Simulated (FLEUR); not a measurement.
## Collinear magnetic orders of Ir/2 ML Ni on Ir(111), fcc site, 3 substrate layers with FLEUR

Does Ir/2 ML Ni on Ir(111), fcc site, 3 substrate layers prefer parallel or opposed moments?

Main program and level: FLEUR MaX-R8.1; PBE; all-electron FLAPW film, Dirac cores, scalar-relativistic bands.

### 1. Set-up

The cell holds 6 atoms: 4 Ir and 2 Ni. Cell: a = 2.709 Å, b = 2.709 Å, c = 24.489 Å, α = 90.0°, β = 90.0°, γ = 120.0°. Pseudomorphic film on a typed substrate lattice, hard-sphere layer spacings, unrelaxed. Vacuum lies along c.

Structure file:

```cif
data_structure
_symmetry_space_group_name_H-M 'P 1'
_symmetry_Int_Tables_number 1
_cell_length_a 2.7091
_cell_length_b 2.7091
_cell_length_c 24.4887
_cell_angle_alpha 90.000
_cell_angle_beta 90.000
_cell_angle_gamma 120.000
_cell_volume 155.65
loop_
_atom_site_label
_atom_site_type_symbol
_atom_site_fract_x
_atom_site_fract_y
_atom_site_fract_z
_atom_site_occupancy
Ir1 Ir 0.00000 0.00000 0.28585 1
Ir2 Ir 0.66667 0.33333 0.37617 1
Ir3 Ir 0.33333 0.66667 0.46650 1
Ni4 Ni 0.00000 0.00000 0.55103 1
Ni5 Ni 0.66667 0.33333 0.62962 1
Ir6 Ir 0.33333 0.66667 0.71415 1
```

### 2. Start 1: ferro ++

The parallel start comes first: it shows whether parallel moments hold.

inpgen writes inp.xml from crystal.txt; cutoffs, mixing, functional, smearing and local orbitals are then set in the file. The k list default-1 (kpts.xml, not shown) is a Γ-centred 12×12×1 mesh; where the ranks do not divide the number of points, some are split in two of half the weight.

inp.xml

```
<?xml version="1.0" encoding="UTF-8" standalone="no"?>
<fleurInput fleurInputVersion="0.39">
   <comment>
      NiIr2
   </comment>
   <calculationSetup>
      <cutoffs Kmax="3.68" Gmax="11.0" GmaxXC="11.0" numbands="0"/>
      <scfLoop itmax="120" minDistance="0.00002" maxIterBroyd="15" imix="Anderson" alpha="0.03" precondParam="0.0" spinf="2.0" sdNocoIR="T"/>
      <coreElectrons ctail="T" frcor="F" kcrel="0" coretail_lmax="0"/>
      <xcFunctional name="pbe" relativisticCorrections="F"/>
      <magnetism jspins="2"/>
      <soc l_soc="F" theta="0.0" phi="0.0" spav="F"/>
      <expertModes spex="0" secvar="F"/>
      <geometryOptimization l_f="F" forcealpha="1.0" forcemix="BFGS" epsdisp="0.00001" epsforce="0.00001"/>
      <ldaU l_linMix="F" mixParam="0.05" spinf="1.0"/>
   </calculationSetup>
   <cell>
      <bzIntegration valenceElectrons="96.0" mode="hist" fermiSmearingEnergy="0.00036749">
         <kPointListSelection listName="default-1"/>
         <xi:include xmlns:xi="http://www.w3.org/2001/XInclude" href="kpts.xml"> </xi:include>
      </bzIntegration>
      <xi:include xmlns:xi="http://www.w3.org/2001/XInclude" href="sym.xml"> </xi:include>
      <filmLattice scale="1.0" dVac="25.48" dTilda="27.98">
         <bravaisMatrixFilm>
            <row-1>    5.1193957998309152     0.0000001793917010</row-1>
            <row-2>   -2.5596980552698421     4.4335267249784467</row-2>
         </bravaisMatrixFilm>
         <vacuumEnergyParameters vacuum="1" spinUp="-.25" spinDown="-.25"/>
         <vacuumEnergyParameters vacuum="2" spinUp="-.25" spinDown="-.25"/>
      </filmLattice>
   </cell>
   <atomSpecies>
      <species name="Iridium (Ir)" element="Ir" atomicNumber="77">
         <mtSphere radius="2.43" gridPoints="803" logIncrement="0.017"/>
         <atomicCutoffs lmax="6" lnonsphr="6"/>
         <electronConfig flipSpins="F">
            <coreConfig>(1s1/2) (2s1/2) (2p1/2) (2p3/2) (3s1/2) (3p1/2) (3p3/2) (4s1/2) (3d3/2) (3d5/2) (4p1/2) (4p3/2) (5s1/2) (4d3/2) (4d5/2) (4f5/2) (4f7/2)</coreConfig>
            <valenceConfig>(5p1/2) (5p3/2) (6s1/2) (5d3/2) (5d5/2)</valenceConfig>
            <stateOccupation state="(5d3/2)" spinUp="1.400000" spinDown="1.400000"/>
            <stateOccupation state="(5d5/2)" spinUp="2.100000" spinDown="2.100000"/>
         </electronConfig>
         <energyParameters s="6" p="6" d="5" f="5"/>
         <lo type="SCLO" l="1" n="5" eDeriv="0"/>
      </species>
      <species name="Nickel (Ni1.001" element="Ni" atomicNumber="28">
         <mtSphere radius="2.23" gridPoints="737" logIncrement="0.017"/>
         <atomicCutoffs lmax="6" lnonsphr="6"/>
         <electronConfig flipSpins="F">
            <coreConfig>(1s1/2) (2s1/2) (2p1/2) (2p3/2)</coreConfig>
            <valenceConfig>(3s1/2) (3p1/2) (3p3/2) (4s1/2) (3d3/2) (3d5/2)</valenceConfig>
            <stateOccupation state="(3d3/2)" spinUp="1.6" spinDown="1.6"/>
            <stateOccupation state="(3d5/2)" spinUp="2.9005" spinDown="1.8995"/>
         </electronConfig>
         <energyParameters s="4" p="4" d="3" f="4"/>
         <lo type="SCLO" l="0" n="3" eDeriv="0"/>
         <lo type="SCLO" l="1" n="3" eDeriv="0"/>
      </species>
   </atomSpecies>
   <atomGroups>
      <atomGroup species="Iridium (Ir)">
         <filmPos label="                   1">.0000000000 .0000000000 -9.9103252818</filmPos>
         <force calculate="T" relaxXYZ="TTT"/>
      </atomGroup>
      <atomGroup species="Iridium (Ir)">
         <filmPos label="                   2">-1.000/3.000 1.000/3.000 -5.7303692173</filmPos>
         <force calculate="T" relaxXYZ="TTT"/>
      </atomGroup>
      <atomGroup species="Iridium (Ir)">
         <filmPos label="                   3">1.000/3.000 -1.000/3.000 -1.5504131528</filmPos>
         <force calculate="T" relaxXYZ="TTT"/>
      </atomGroup>
      <atomGroup species="Nickel (Ni1.001">
         <filmPos label="                   4">.0000000000 .0000000000 2.3615074229</filmPos>
         <force calculate="T" relaxXYZ="TTT"/>
      </atomGroup>
      <atomGroup species="Nickel (Ni1.001">
         <filmPos label="                   5">-1.000/3.000 1.000/3.000 5.9984509829</filmPos>
         <force calculate="T" relaxXYZ="TTT"/>
      </atomGroup>
      <atomGroup species="Iridium (Ir)">
         <filmPos label="                   6">1.000/3.000 -1.000/3.000 9.9103252818</filmPos>
         <force calculate="T" relaxXYZ="TTT"/>
      </atomGroup>
   </atomGroups>
   <output dos="F" band="F" slice="F">
      <bandDOS minEnergy="-.5*Htr" maxEnergy="0.5*Htr" sigma="0.015" storeEVData="T"/>
      <plotting iplot="0" polar="F">
         <plot TwoD="T" vec1="  1.0  0.0  0.0" vec2="  0.0  1.0  0.0" vec3="  0.0  0.0  1.0" zero="  0.0  0.0 -0.5" file="plot"/>
      </plotting>
      <moessbauerParams electricFieldGradient="F" isomerShift="F" coreHyperfine="F" valenceHyperfine="F"/>
   </output>
</fleurInput>
```

crystal.txt

```
NiIr2
&input film=T cartesian=F /
2.70906759090  0.00000009493  0.00000000000
-1.35453387766  2.34612130682  0.00000000000
0.00000000000  0.00000000000  1.00000000000
1.8897261246
1.0 1.0 1.0

6
77 0.00000000000  0.00000000000  -9.91032528178
77 0.66666666667  0.33333333333  -5.73036921730
77 0.33333333333  0.66666666667  -1.55041315282
28 0.00000000000  0.00000000000  2.36150742287 : 1.001
28 0.66666666667  0.33333333333  5.99845098294 : 1.001
77 0.33333333333  0.66666666667  9.91032528178

&kpt div1=12 div2=12 div3=1 gamma=T /
```

Command:

```console
OMP_NUM_THREADS=1 inpgen -f crystal.txt > inpgen.log  # inp.xml is then edited as shown
OMP_NUM_THREADS=1 mpirun -n 8 fleur_MPI > fleur.log
```

Output:

```text
Welcome to FLEUR        (www.flapw.de)
      MaX-Release 8.1          (www.max-centre.eu)

 ========== k-point set info ==========
 Selected k-point list: default-1
 k-point list type: mesh
 0 x 0 x 0
 Number of k points: 24

 ------------Calculation Setup---------------------------
 Number of MPI-tasks      :            8
 Number of PE/node        :            8
 Number of OMP-threads    :            1
 k-points in parallel     :            8
 pe's per k-point         :            1
 No of k-point loops      :            3
 Eigenvalue solver        :       lapack
 Number of basis functions:          591
 Approximate size of matrices (H+S) per k-point:         0.010 GB
 --------------------------------------------------------
 Iteration:     1   Distance:      30.96190827 me/bohr^3
 Iteration:     2   Distance:      39.80397892 me/bohr^3
 Iteration:     3   Distance:      39.75211262 me/bohr^3
 Iteration:     4   Distance:      18.22764122 me/bohr^3
 Iteration:     5   Distance:      20.57331904 me/bohr^3
 Iteration:     6   Distance:      19.73214347 me/bohr^3
 Iteration:     7   Distance:      13.33576036 me/bohr^3
 Iteration:     8   Distance:      13.60637883 me/bohr^3
 Iteration:     9   Distance:      11.35844108 me/bohr^3
 Iteration:    10   Distance:      10.77943862 me/bohr^3
[... 71 iterations left out ...]
 Iteration:    82   Distance:       0.00036797 me/bohr^3
 Iteration:    83   Distance:       0.00007370 me/bohr^3
 Iteration:    84   Distance:       0.00009276 me/bohr^3
 Iteration:    85   Distance:       0.00009040 me/bohr^3
 Iteration:    86   Distance:       0.00053656 me/bohr^3
 Iteration:    87   Distance:       0.00007186 me/bohr^3
 Iteration:    88   Distance:       0.00004441 me/bohr^3
 Iteration:    89   Distance:       0.00004555 me/bohr^3
 Iteration:    90   Distance:       0.00005028 me/bohr^3
 Iteration:    91   Distance:       0.00001915 me/bohr^3

 ********************************************************************
 Run finished successfully
 Stop message:
   all done
 ********************************************************************

--- out.xml (last complete iteration) ---
<iteration numberForCurrentRun="   91" overallNumber="   91">
         [... left out ...]
         <bandgap value="0.0074121706" units="eV"/>
         <sumValenceSingleParticleEnergies value="-112.5532024563" units="Htr"/>
         <FermiEnergy value="-0.2038337731" units="Htr"/>
         <valenceDensity>
            <mtCharges spin="1">
               <mtCharge atomType="1" total="6.5654546" s="0.2330272" p="3.1479978" d="3.1512953" f="0.0257846"/>
               <mtCharge atomType="2" total="6.6303425" s="0.2299843" p="3.1897367" d="3.1612785" f="0.0392704"/>
               <mtCharge atomType="3" total="6.6578442" s="0.2361376" p="3.1835407" d="3.1958976" f="0.0333450"/>
               <mtCharge atomType="4" total="8.7084948" s="1.1874468" p="3.1591821" d="4.3490986" f="0.0099517"/>
               <mtCharge atomType="5" total="8.7904823" s="1.1815348" p="3.1574399" d="4.4382338" f="0.0103971"/>
               <mtCharge atomType="6" total="6.7213435" s="0.2433001" p="3.1299722" d="3.3194712" f="0.0221360"/>
            </mtCharges>
            <mtCharges spin="2">
               <mtCharge atomType="1" total="6.5729444" s="0.2342800" p="3.1471491" d="3.1586195" f="0.0255615"/>
               <mtCharge atomType="2" total="6.6368468" s="0.2303999" p="3.1900438" d="3.1671192" f="0.0392410"/>
               <mtCharge atomType="3" total="6.5936071" s="0.2367531" p="3.1849475" d="3.1294720" f="0.0335272"/>
               <mtCharge atomType="4" total="8.1696904" s="1.1871912" p="3.1665647" d="3.8031963" f="0.0099831"/>
               <mtCharge atomType="5" total="8.0661771" s="1.1831115" p="3.1663305" d="3.7034225" f="0.0105240"/>
               <mtCharge atomType="6" total="6.3847294" s="0.2374474" p="3.1339227" d="2.9848641" f="0.0221287"/>
            </mtCharges>
            <spinDependentCharge spin="1" total="48.8073565" interstitial="4.5986836" mtSpheres="44.0739618" vacuum1="0.0687270" vacuum2="0.0659840"/>
            <spinDependentCharge spin="2" total="47.1926439" interstitial="4.6399472" mtSpheres="42.4239952" vacuum1="0.0614651" vacuum2="0.0672365"/>
            <totalCharge value="96.0000004159"/>
         </valenceDensity>
         [... left out ...]
         <allElectronCharges>
            <spinDependentCharge spin="1" total="182.8073564" interstitial="4.6035744" mtSpheres="178.0690591" vacuum1="0.0687329" vacuum2="0.0659900"/>
            <spinDependentCharge spin="2" total="181.1926439" interstitial="4.6448329" mtSpheres="176.4190977" vacuum1="0.0614709" vacuum2="0.0672424"/>
            <totalCharge value="364.0000003552"/>
         </allElectronCharges>
         <magneticMomentsInMTSpheres units="muBohr">
            <globalMagMoment atomType="1" vec="0.00000   0.00000  -0.00749"/>
            <localMagMoment atomType="1" vec="0.00000   0.00000  -0.00749"/>
            <globalMagMoment atomType="2" vec="0.00000   0.00000  -0.00650"/>
            <localMagMoment atomType="2" vec="0.00000   0.00000  -0.00650"/>
            <globalMagMoment atomType="3" vec="0.00000   0.00000   0.06424"/>
            <localMagMoment atomType="3" vec="0.00000   0.00000   0.06424"/>
            <globalMagMoment atomType="4" vec="0.00000   0.00000   0.53880"/>
            <localMagMoment atomType="4" vec="0.00000   0.00000   0.53880"/>
            <globalMagMoment atomType="5" vec="0.00000   0.00000   0.72431"/>
            <localMagMoment atomType="5" vec="0.00000   0.00000   0.72431"/>
            <globalMagMoment atomType="6" vec="0.00000   0.00000   0.33661"/>
            <localMagMoment atomType="6" vec="0.00000   0.00000   0.33661"/>
         </magneticMomentsInMTSpheres>
         <moessbauerParams unitsHFF="kG" unitsIS="e/bohr^3" unitsEFG="Htr/bohr^2">
         </moessbauerParams>
         <totalEnergy value="   -74474.1635948430" units="Htr">
            <sumOfEigenvalues value="   -45801.5704970269">
               <coreElectrons value="-45689.0172945706"/>
               <valenceElectrons value="-112.5532024563"/>
            </sumOfEigenvalues>
            <densityCoulombPotentialIntegral value="-128319.3251459246"/>
            <densityEffectivePotentialIntegral value="-130312.2481938787"/>
            <chargeDenXCDenIntegral value="-1523.8576080898"/>
            <FockExchangeEnergyValence value="0.0000000000"/>
            <FockExchangeEnergyCore value="0.0000000000"/>
            <atomTypeDependentContributions atomType="1">
               <electronNucleiInteractionDifferentMTs value="22392.1915267379"/>
               <MadelungTerm value="-19.5818642921"/>
            </atomTypeDependentContributions>
            <atomTypeDependentContributions atomType="2">
               <electronNucleiInteractionDifferentMTs value="22394.5663003045"/>
               <MadelungTerm value="-16.4524574955"/>
            </atomTypeDependentContributions>
            <atomTypeDependentContributions atomType="3">
               <electronNucleiInteractionDifferentMTs value="22394.2666899265"/>
               <MadelungTerm value="-17.1431299502"/>
            </atomTypeDependentContributions>
            <atomTypeDependentContributions atomType="4">
[... rest left out ...]
```

Wall time 2 min (8 MPI ranks of AMD EPYC 9B45 (Zen 5), shared host); peak memory 0.78 GiB; 16 min of CPU time.

Spin moment in the muffin-tin sphere by atom:

| atom | spin moment in the muffin-tin sphere (μB) |
| --- | --- |
| Ir1 | -0.007 |
| Ir2 | -0.006 |
| Ir3 | 0.064 |
| Ni4 | 0.539 |
| Ni5 | 0.724 |
| Ir6 | 0.337 |

Read from the output:

```
free energy                                                       : -2026545.2331 eV
program's band gap on this mesh (in a metal only a level spacing) : 0.007412 eV
magnetization                                                     : 1.615 μB
final state                                                       : ferromagnetic
```

After 91 cycles the largest moment stands at 0.724 μB.

(Part 1 of 3 ends here.)

[Logs and program files are shortened in this print: banners, set-up blocks, solver, clock and traceback lines can be left out without a mark of their own.]

[Logs are printed without paths, hosts, clocks, repeated set-up lines and the standing remarks that a program may print on its own settings, such as how far it seeks lower states.]

[Hosts, paths, dates, database ids (printed as entryN), source tags and the programs' standing remarks are cut or masked in the printed files.]

[Where a cell is said to come from a database of computed structures, the database is the Materials Project.]
